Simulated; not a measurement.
## Bi2Te2S quintuple layer monolayer in a perpendicular field

Aim: how the Bi2Te2S quintuple layer monolayer screens a field along its normal, and what the field does to its bands. A positive field points along +c.

Calculated with an electronic-structure code; plane-wave DFT, PBE-D3(BJ), built-in PAW (set soft_1); PAW set soft_1.

## Step 1: Set-up

The cell holds 5 atoms: 2 Te, 2 Bi and 1 S. Its edges and angles: a = 4.250 Å, b = 4.250 Å, c = 45.400 Å, α = 90.0°, β = 90.0°, γ = 120.0°. Vacuum lies along c.

## Step 2: Relaxation

The starting cell is a guess, so the in-plane lattice and the atoms are relaxed first, with the slab cut off from its images along the normal.

The input, input.yaml:

```yaml
crystal:
  lattice:
    - [4.25, 0.0, 0.0]
    - [-2.125, 3.6806079661, 0.0]
    - [0.0, 0.0, 45.4000000022]
  atoms:
    - { symbol: Te, position: [0.3333333333, 0.6666666667, 0.4207048458] }
    - { symbol: Bi, position: [0.6666666667, 0.3333333333, 0.4570484581] }
    - { symbol: S, position: [0.0, 0.0, 0.5] }
    - { symbol: Bi, position: [0.3333333333, 0.6666666667, 0.5429515419] }
    - { symbol: Te, position: [0.6666666667, 0.3333333333, 0.5792951542] }
  periodic: [true, true, false]
kpoints:
  mp_grid: { grid: [12, 12, 1] }
hamiltonian:
  xc: pbe
  dispersion: d3bj
  pseudopotentials: { kind: paw, paw: { folder: soft_1 } }
scf:
  occupations: { method: fermi_dirac, width: 0.05 }
  convergence: { dr2_threshold: 1.0e-09 }
relax:
  f_tol: 0.004
  max_steps: 90
  cell: {}
output:
  write_potential: true
  write_density: true
  volumetric_format: npy
```

The run is started by

```console
$ dft run input.yaml --threads 2 --pin off --max-ram 3072MiB --backend cpu --events-out ev --progress --plain --runs-dir out
```

Numbers of over 12 decimals in the logs are rounded to 6 here.

Output:

```text
Warning: relax.cell: scf.convergence.dr2_threshold = 1e-9 eV is looser than the 1.69010275792e-10 eV advised for a relaxation that steers and ends on the stress (1e-10 eV for each atom of the cell: 5, times the square of relax.cell.stress_2d_tol = 0.05 N/m over 17.2 Å (the atoms' height at the walk's start and 5 Å past either face), 2.907e-2 GPa, over a crystal's default 0.05). What an SCF threshold leaves in a stress goes as its square root, and in the free energy as the threshold itself, and one threshold admits the most on a small cell: [figures from the program's tests cut] Set scf.convergence.dr2_threshold to 1.69010275792e-10 eV or tighter. [rest of the remark cut]
Engine: dft, aarch64-unknown-linux-gnu
Pseudopotentials: kind: paw
Pseudopotential: Te, paw, valence charge 16, recommended cutoff 420 eV (normal), soft_1/Te.paw
Pseudopotential: Bi, paw, valence charge 15, recommended cutoff 420 eV (normal), soft_1/Bi.paw
Pseudopotential: S, paw, valence charge 6, recommended cutoff 420 eV (normal), soft_1/S.paw
Functional definition: PBE
  parameter kappa = 0.804
  parameter beta = 0.066725
  exchange = pbe_x(kappa = kappa, mu = beta*pi^2/3)
  correlation = pbe_c(beta = beta)
Crystal: 5 atoms, lattice volume = 710.173 Å³
Basis set: ecut = 420 eV, 13825 PW (Γ), exchange–correlation on 60×60×640 points (8 copies of the dense FFT grid, shifted against one another)
Bands: 41, of which v1, the nominal top of the filled ones, is band 34 counted from 1 (33 counted from 0)
Symmetry: 12 space group operations
Space group: P-3m1 (ITA 164), of the structure as read, at distance tolerance 8.9e-5 Å
k-points: 19 of 144
Non-local potential: Te, projectors of the file, l = 0: 2, l = 1: 2, l = 2: 2, l = 3: 1
Non-local potential: Bi, projectors of the file, l = 0: 2, l = 1: 2, l = 2: 2, l = 3: 1
Non-local potential: S, projectors of the file, l = 0: 2, l = 1: 2, l = 2: 1
PAW form: soft (Blöchl's): semilocal exchange-correlation on the pseudo side does not see the compensation charge
PAW one-centre angular grid: Te, 590 points (default); XC on 64 Gauss nodes
PAW one-centre angular grid: Bi, 590 points (default); XC on 64 Gauss nodes
PAW one-centre angular grid: S, 110 points (default); XC on 64 Gauss nodes
Initial density: superposition of atomic densities (neutral atoms: chi_scale 0, normalization atom)
Initial wavefunctions: pseudopotential atomic-orbital guess
Functional: x = pbe(κ = 0.804, μ = 0.219515), c = pbe(β = 0.066725)
SCF iter   1: F=—  HF=-39664.330601 eV  |F-HF|=—  |Δ(HF+E_count)|=         —  Δρ=1.42e-2  dr2=3.67e0  ethr=3.10e-3  ⟨swp⟩=20.4  Hψ=5600  notcnv=0
preconditioner: auto → Resta (q_TF=auto, 1.845 Å⁻¹)  ε∞=1.7  [insulator: Δε(μ)=1.164 eV  Ē_g=8.518 eV  σ=0.050 eV  W_gap=1.00  n_scr=92 (ndim 8)  ℏωp=7.4 eV  f_vac=0.749  D(μ)=0.00/eV (n_scr^D=0)  ε∞_Penn≈1.7  vacuum switching on, ρ_ref=5.3e-3 e/Å³]
SCF iter   2: F=—  HF=-39663.647496 eV  |F-HF|=—  |Δ(HF+E_count)|=   6.83e-1  Δρ=8.27e-3  dr2=1.74e0  ethr=3.10e-3  ⟨swp⟩=4.6  Hψ=1515  notcnv=0  defer=22
SCF iter   3: F=—  HF=-39663.564192 eV  |F-HF|=—  |Δ(HF+E_count)|=   8.33e-2  Δρ=4.41e-3  dr2=1.08e0  ethr=2.56e-3  ⟨swp⟩=4.1  Hψ=1321  notcnv=0  defer=21
SCF iter   4: F=—  HF=-39663.462920 eV  |F-HF|=—  |Δ(HF+E_count)|=   1.01e-1  Δρ=2.52e-3  dr2=1.40e-1  ethr=1.59e-3  ⟨swp⟩=2.9  Hψ=1163  notcnv=0  defer=20
SCF iter   5: F=—  HF=-39663.451474 eV  |F-HF|=—  |Δ(HF+E_count)|=   1.14e-2  Δρ=5.89e-4  dr2=2.20e-3  ethr=2.06e-4  ⟨swp⟩=3.1  Hψ=1211  notcnv=0  defer=21
SCF iter   6: F=—  HF=-39663.452236 eV  |F-HF|=—  |Δ(HF+E_count)|=   7.62e-4  Δρ=1.73e-4  dr2=1.63e-4  ethr=3.24e-6  ⟨swp⟩=3.6  Hψ=1736  notcnv=0  defer=21
SCF iter   7: F=—  HF=-39663.452329 eV  |F-HF|=—  |Δ(HF+E_count)|=   9.29e-5  Δρ=5.54e-5  dr2=2.21e-5  ethr=2.39e-7  ⟨swp⟩=2.9  Hψ=1484  notcnv=0  defer=21
SCF iter   8: F=—  HF=-39663.452330 eV  |F-HF|=—  |Δ(HF+E_count)|=   1.34e-6  Δρ=8.61e-6  dr2=1.29e-6  ethr=3.25e-8  ⟨swp⟩=2.3  Hψ=1437  notcnv=0  defer=21
SCF iter   9: F=—  HF=-39663.452129 eV  |F-HF|=—  |Δ(HF+E_count)|=   2.01e-4  Δρ=1.67e-6  dr2=5.29e-8  ethr=1.90e-9  ⟨swp⟩=3.8  Hψ=1765  notcnv=0  defer=21
SCF iter  10: F=—  HF=-39663.452129 eV  |F-HF|=—  |Δ(HF+E_count)|=   1.02e-8  Δρ=5.66e-7  dr2=3.00e-9  ethr=7.79e-11  ⟨swp⟩=3.0  Hψ=1423  notcnv=0  defer=21
SCF iter  11: F=-39663.452129 eV  HF=-39663.452129 eV  |F-HF|=1.46e-10  |Δ(HF+E_count)|=   1.23e-9  Δρ=1.16e-7  dr2=1.44e-10  ethr=1.47e-12  ⟨swp⟩=11.9  Hψ=5896  notcnv=0
SCF 1 converged in 11 iterations: F = -39663.452129 eV  dr2 = 1.44e-10
  greatest PAW one-centre occupation: 0.998 electrons in one spin orbital (limit 2), on the Te atom at site 4 (counted from 0), in its partial waves of l = 2
relax step   1: F+E_penalty+E_count = -39663.45212864 eV  Δ(F+E_penalty+E_count) = +0.000e0 eV  max|allowed force component| = 1.723e0 eV/Å  Δτ_max = 0.0000 Å  P = +0.446 N/m  Ω = 710.173 Å³  fix = [c, alpha, beta]  reactions: c +0.000 N/m  (11 SCF iters, accepted)
Crystal: 5 atoms, lattice volume = 707.643 Å³
Basis set: ecut = 420 eV, 13777 PW (Γ), exchange–correlation on 60×60×640 points (8 copies of the dense FFT grid, shifted against one another)
Initial density: handed on by an earlier stage of this run
Initial wavefunctions: those handed on with the density
iter 1 solved again at ethr=1.79e-3 eV; its pass at ethr=3.10e-3 eV (dr2=1.22e0 eV) is discarded
SCF iter   1: F=—  HF=-39663.812923 eV  |F-HF|=—  |Δ(HF+E_count)|=         —  Δρ=3.86e-3  dr2=1.22e0  ethr=1.79e-3  ⟨swp⟩=1.9  Hψ=4931  notcnv=0
preconditioner: auto → Resta (q_TF=auto, 1.846 Å⁻¹)  ε∞=1.8  [insulator: Δε(μ)=1.144 eV  Ē_g=8.131 eV  σ=0.050 eV  W_gap=1.00  n_scr=92 (ndim 8)  ℏωp=7.4 eV  f_vac=0.750  D(μ)=0.00/eV (n_scr^D=0)  ε∞_Penn≈1.8  vacuum switching on, ρ_ref=4.8e-3 e/Å³]
SCF iter   2: F=—  HF=-39664.145853 eV  |F-HF|=—  |Δ(HF+E_count)|=   3.33e-1  Δρ=8.72e-3  dr2=5.56e0  ethr=1.79e-3  ⟨swp⟩=6.1  Hψ=1931  notcnv=0  defer=5  recentre
SCF iter   3: F=—  HF=-39663.690685 eV  |F-HF|=—  |Δ(HF+E_count)|=   4.55e-1  Δρ=1.84e-3  dr2=1.38e-1  ethr=1.79e-3  ⟨swp⟩=4.5  Hψ=1408  notcnv=0  defer=19
SCF iter   4: F=—  HF=-39663.671467 eV  |F-HF|=—  |Δ(HF+E_count)|=   1.92e-2  Δρ=7.18e-4  dr2=5.10e-3  ethr=2.04e-4  ⟨swp⟩=3.3  Hψ=1273  notcnv=0  defer=19
SCF iter   5: F=—  HF=-39663.671338 eV  |F-HF|=—  |Δ(HF+E_count)|=   1.29e-4  Δρ=2.05e-4  dr2=3.49e-4  ethr=7.49e-6  ⟨swp⟩=3.2  Hψ=1428  notcnv=0  defer=18
SCF iter   6: F=—  HF=-39663.671434 eV  |F-HF|=—  |Δ(HF+E_count)|=   9.59e-5  Δρ=5.06e-5  dr2=2.49e-5  ethr=5.14e-7  ⟨swp⟩=3.5  Hψ=1671  notcnv=0  defer=18
[...]
SCF iter   4: F=—  HF=-39663.762501 eV  |F-HF|=—  |Δ(HF+E_count)|=   1.68e-3  Δρ=5.06e-4  dr2=1.04e-3  ethr=3.23e-5  ⟨swp⟩=1.7  Hψ=1013  notcnv=0  defer=2
SCF iter   5: F=—  HF=-39663.762613 eV  |F-HF|=—  |Δ(HF+E_count)|=   1.12e-4  Δρ=8.01e-5  dr2=3.73e-5  ethr=1.52e-6  ⟨swp⟩=3.6  Hψ=1610  notcnv=0  defer=4
SCF iter   6: F=—  HF=-39663.762636 eV  |F-HF|=—  |Δ(HF+E_count)|=   2.31e-5  Δρ=1.29e-5  dr2=1.39e-6  ethr=5.48e-8  ⟨swp⟩=3.8  Hψ=1801  notcnv=0  defer=4
SCF iter   7: F=—  HF=-39663.762416 eV  |F-HF|=—  |Δ(HF+E_count)|=   2.20e-4  Δρ=5.08e-6  dr2=1.47e-7  ethr=2.04e-9  ⟨swp⟩=3.5  Hψ=1922  notcnv=0  defer=4
SCF iter   8: F=—  HF=-39663.762416 eV  |F-HF|=—  |Δ(HF+E_count)|=   1.09e-7  Δρ=1.11e-6  dr2=1.12e-8  ethr=2.16e-10  ⟨swp⟩=3.5  Hψ=1614  notcnv=0  defer=4
SCF iter   9: F=—  HF=-39663.762416 eV  |F-HF|=—  |Δ(HF+E_count)|=   9.07e-9  Δρ=3.51e-7  dr2=1.15e-9  ethr=1.64e-11  ⟨swp⟩=3.0  Hψ=1445  notcnv=0  defer=4
SCF iter  10: F=-39663.762416 eV  HF=-39663.762416 eV  |F-HF|=1.75e-10  |Δ(HF+E_count)|=  4.15e-10  Δρ=7.28e-8  dr2=5.65e-11  ethr=1.47e-12  ⟨swp⟩=11.5  Hψ=5845  notcnv=0
SCF 3 converged in 10 iterations: F = -39663.762416 eV  dr2 = 5.65e-11
relax step   3: F+E_penalty+E_count = -39663.76241601 eV  Δ(F+E_penalty+E_count) = -9.117e-2 eV  max|allowed force component| = 6.643e-2 eV/Å  Δτ_max = 0.1790 Å  P = -0.412 N/m  Ω = 713.356 Å³  energy of the carried Pulay correction = -7.746e-5 eV  fix = [c, alpha, beta]  reactions: c -0.000 N/m  (10 SCF iters, accepted)
[...]
relax step   4: F+E_penalty+E_count = -39663.76757136 eV  Δ(F+E_penalty+E_count) = -5.155e-3 eV  max|allowed force component| = 1.657e-2 eV/Å  Δτ_max = 0.0399 Å  P = -0.252 N/m  Ω = 706.813 Å³  energy of the carried Pulay correction = +8.215e-5 eV  fix = [c, alpha, beta]  reactions: c -0.000 N/m  (10 SCF iters, accepted)
[...]
relax step   5: F+E_penalty+E_count = -39663.76830627 eV  Δ(F+E_penalty+E_count) = -7.349e-4 eV  max|allowed force component| = 5.588e-3 eV/Å  Δτ_max = 0.0084 Å  P = -0.051 N/m  Ω = 703.373 Å³  energy of the carried Pulay correction = +1.667e-4 eV  fix = [c, alpha, beta]  reactions: c -0.000 N/m  (7 SCF iters, accepted)
[...]
relax step   6: F+E_penalty+E_count = -39663.76834431 eV  Δ(F+E_penalty+E_count) = -3.804e-5 eV  max|allowed force component| = 4.191e-4 eV/Å  Δτ_max = 0.0009 Å  P = -0.005 N/m  Ω = 702.863 Å³  energy of the carried Pulay correction = +1.792e-4 eV  fix = [c, alpha, beta]  reactions: c -0.000 N/m  (6 SCF iters, accepted)
Initial wavefunctions: pseudopotential atomic-orbital guess (no wavefunctions were taken with the density)
iter 1 solved again at ethr=1.93e-6 eV; its pass at ethr=3.10e-3 eV (dr2=1.31e-3 eV) is discarded
SCF iter   1: F=—  HF=-39663.768365 eV  |F-HF|=—  |Δ(HF+E_count)|=         —  Δρ=5.04e-6  dr2=8.66e-8  ethr=1.93e-6  ⟨swp⟩=4.7  Hψ=8392  notcnv=0
eigensolver tolerance schedule: the retry pair's looser diagonalisation over-reported the residual by 15169.54 of it (diagonalisation noise at an unbounded share of the residual, at the tolerance the schedule requests for it); recorded, not acted on — ethr = c·dr2/N_el stays at c = 1.0e-1
SCF iter   2: F=—  HF=-39663.768165 eV  |F-HF|=—  |Δ(HF+E_count)|=   2.00e-4  Δρ=3.16e-6  dr2=6.57e-8  ethr=1.27e-10  ⟨swp⟩=6.2  Hψ=3159  notcnv=0
SCF iter   3: F=—  HF=-39663.768165 eV  |F-HF|=—  |Δ(HF+E_count)|=   7.94e-9  Δρ=2.12e-6  dr2=3.09e-8  ethr=9.66e-11  ⟨swp⟩=3.0  Hψ=1488  notcnv=0
SCF iter   4: F=—  HF=-39663.768165 eV  |F-HF|=—  |Δ(HF+E_count)|=   2.79e-9  Δρ=1.24e-6  dr2=3.53e-8  ethr=4.54e-11  ⟨swp⟩=3.4  Hψ=1579  notcnv=0
SCF iter   5: F=-39663.768165 eV  HF=-39663.768165 eV  |F-HF|=2.33e-10  |Δ(HF+E_count)|=  7.86e-10  Δρ=3.01e-7  dr2=6.61e-10  ethr=1.47e-12  ⟨swp⟩=17.1  Hψ=7365  notcnv=0
SCF 7 converged in 5 iterations: F = -39663.768165 eV  dr2 = 6.61e-10
relax step   7: F+E_penalty+E_count = -39663.76816463 eV  Δ(F+E_penalty+E_count) = +1.797e-4 eV  max|allowed force component| = 4.364e-4 eV/Å  Δτ_max = 0.0000 Å  P = -0.005 N/m  Ω = 702.863 Å³  fix = [c, alpha, beta]  reactions: c -0.000 N/m  stress off target by 4.99e-3 N/m on what of the cell is left free  SCF on the basis re-selected at this cell (its energy is not comparable with the rows above)  (5 SCF iters)
basis re-selected at this cell: Δ(F+E_penalty+E_count) = +1.797e-4 eV, ΔP = -0.000 N/m vs the last step (what re-selecting the basis moved, of the pressure what is left beyond the Pulay correction that the steps carried, after the strain that the cell walked since its last selection, with what the two solves' SCF thresholds leave and, on support functions, any second-order correction that the steps lacked; it is no m [...]
WARN: The input density's exchange-correlation potential varies sharply where the density is thin. Do not read a vacuum level from v_tot or v_xc, or from such a field of the output density. On a cell that repeats whose density bears no net charge and no dipole along the vacuum's axis use v_es (v_loc + v_h of the components); under efield.dipole_correction with no amplitude use v_es + v_field, which holds any external [...]
SCF converged after 5 iterations
Free energy (F): -39663.768165 eV
Harris-Foulkes:  -39663.768165 eV  (|F-HF|=2.33e-10)
Internal energy: -39663.768162 eV  (E = F + TS)
E sigma→0 (E₀):  -39663.768163 eV
Entropy (-TS):   -0.000003 eV (-0.001 meV/atom)
Fermi energy:    -4.843104 eV
--- Per-component energies (eV) ---
  E_band       = -1676.978150
  E_kinetic    = 952.766699
  E_local      = -228042.854247  (includes V_loc(G=0)·N_el)
  E_nonlocal   = 983.689982
  E_hartree    = 113181.523619
  E_xc         = -637.819221
  E_vxc        = -549.085402  (∫ρ·V_xc dr)
  E_paw        = -31273.426044  (= ΣΔE_a)
  E_vpaw       = -1384.548333  (= ΣTr[D̂ρ^β])
  E_aug_tail   = 0.000588  (compensation charges beyond the density's cutoff)
  E_ewald      = 105174.059461
  E_disp       = -1.709000  (pairwise vdW)
  E_smearing   = -0.000003  (= −TS)
  E_closure    = 0.000000  (closes the sum)
  Σ components = -39663.768165   (vs F -39663.768165, Δ=0.00e0)
--- Forces (eV/Å), atoms counted from 1 ---
  atom   1  Te    -0.00000000     0.00000000     0.00037044
  atom   2  Bi    -0.00000000    -0.00000000     0.00043635
  atom   3  S     -0.00000000     0.00000000     0.00000000
  atom   4  Bi    -0.00000000     0.00000000    -0.00043635
  atom   5  Te     0.00000000     0.00000000    -0.00037044
  max |Σ_I F_I| component: 4.63e-18 eV/Å
--- 2D stress c σ (N/m, compression-positive) ---
       -0.004985       0.000000      -0.000000
       -0.000000      -0.004985      -0.000000
       -0.000000      -0.000000      -0.000000
  P = ½ c Tr σ = -0.0050 N/m
--- Band table (eV; the first three rows and the last of 19) ---
  k-point 0: bands = [... 30 lower, -5.9265, -5.8124, -5.6510, -5.6510, -4.4088, -3.5530, -3.5530, -2.7892, ... 3 higher]
  k-point 1: bands = [... 30 lower, -6.1016, -6.0106, -5.7024, -5.3990, -4.0015, -3.5245, -3.4298, -2.6501, ... 3 higher]
  k-point 2: bands = [... 30 lower, -6.2633, -5.8363, -5.7939, -5.6659, -3.7921, -3.1532, -2.9642, -2.4976, ... 3 higher]
  k-point 18: bands = [... 30 lower, -7.5542, -6.7895, -5.8990, -5.8990, -3.4067, -2.2453, -2.2453, -1.6812, ... 3 higher]
  the weakly bound empty levels are not read free of the cell's end (no_gap_told)
--- Relaxed structure (6 steps of the walk, 6 accepted, 1 SCFs on fresh bases) ---
  F+E_penalty+E_count = -39663.76816463 eV   max|allowed force component| = 4.364e-4 eV/Å   (the final SCF, on the basis selected at the relaxed cell)
  cell:  # Å, volume = 702.8626 Å³
    - [4.228068, 0.0, 0]
    - [-2.114034, 3.661614, 0]
    - [0, 0, 45.4000000022]
  atoms:
    - { symbol: Te, position: [0.333333, 0.666667, 0.422212] }
    - { symbol: Bi, position: [0.666667, 0.333333, 0.461821] }
    - { symbol: S, position: [0, 0, 0.500000] }
    - { symbol: Bi, position: [0.333333, 0.666667, 0.538179] }
    - { symbol: Te, position: [0.666667, 0.333333, 0.577788] }
```

Run time: 2.2 min. Hardware: 2 threads of Arm Neoverse V1, shared host; peak memory 1.1 GiB.

Step by step:

| step | energy less that of the first step (eV) | largest force component (eV/Å) | volume (Å³) |
| --- | --- | --- | --- |
| 1 | 0.0000 | 1.7227 | 710.17 |
| 2 | -0.2191 | 0.7680 | 707.64 |
| 3 | -0.3103 | 0.0664 | 713.36 |
| 4 | -0.3154 | 0.0166 | 706.81 |
| 5 | -0.3162 | 0.0056 | 703.37 |
| 6 | -0.3162 | 0.0004 | 702.86 |
| 7* | -0.3160 | 0.0004 | 702.86 |

Relaxation steps marked * repeat the geometry before them on a plane-wave basis chosen anew for their cell, so energy and pressure can jump there.

The run keeps the 12 symmetry operations that it works with, so distortions that break them were not tested.

| cell as run | before | after | change |
| --- | --- | --- | --- |
| a (Å) | 4.250 | 4.228 | -0.5 % |
| b (Å) | 4.250 | 4.228 | -0.5 % |

The atoms that moved most (Å, along periodic axes as changes of fractional coordinates times the final cell, across vacuum about the mean position):

| atom | dx | dy | dz | length |
| --- | --- | --- | --- | --- |
| Bi4 | 0.000 | 0.000 | -0.217 | 0.217 |
| Bi2 | 0.000 | 0.000 | 0.217 | 0.217 |
| Te5 | 0.000 | 0.000 | -0.068 | 0.068 |
| Te1 | 0.000 | 0.000 | 0.068 | 0.068 |

The relaxed structure:

```xyz
5
Lattice="4.2281 0.0000 0.0000 -2.1140 3.6616 0.0000 0.0000 0.0000 45.4000" Properties=species:S:1:pos:R:3
Te    0.0000    2.4411   19.1684
Bi    2.1140    1.2205   20.9667
S     0.0000    0.0000   22.7000
Bi    0.0000    2.4411   24.4333
Te    2.1140    1.2205   26.2316
```

The lattice constant a goes from 4.250 to 4.228 Å.

[end of part 1 of 2]

[Logs are printed without paths, hosts, clocks, repeated set-up lines and the standing remarks that a program may print on its own settings, such as how far it seeks lower states.]

[Hosts, paths, dates, database ids (printed as entryN), source tags and the programs' standing remarks are cut or masked in the printed files.]

[Maps of the electrostatic potential energy from the program leave out the sawtooth potential of an applied field or a dipole correction, so their vacuum need not be flat; planar profiles and work functions include it.]
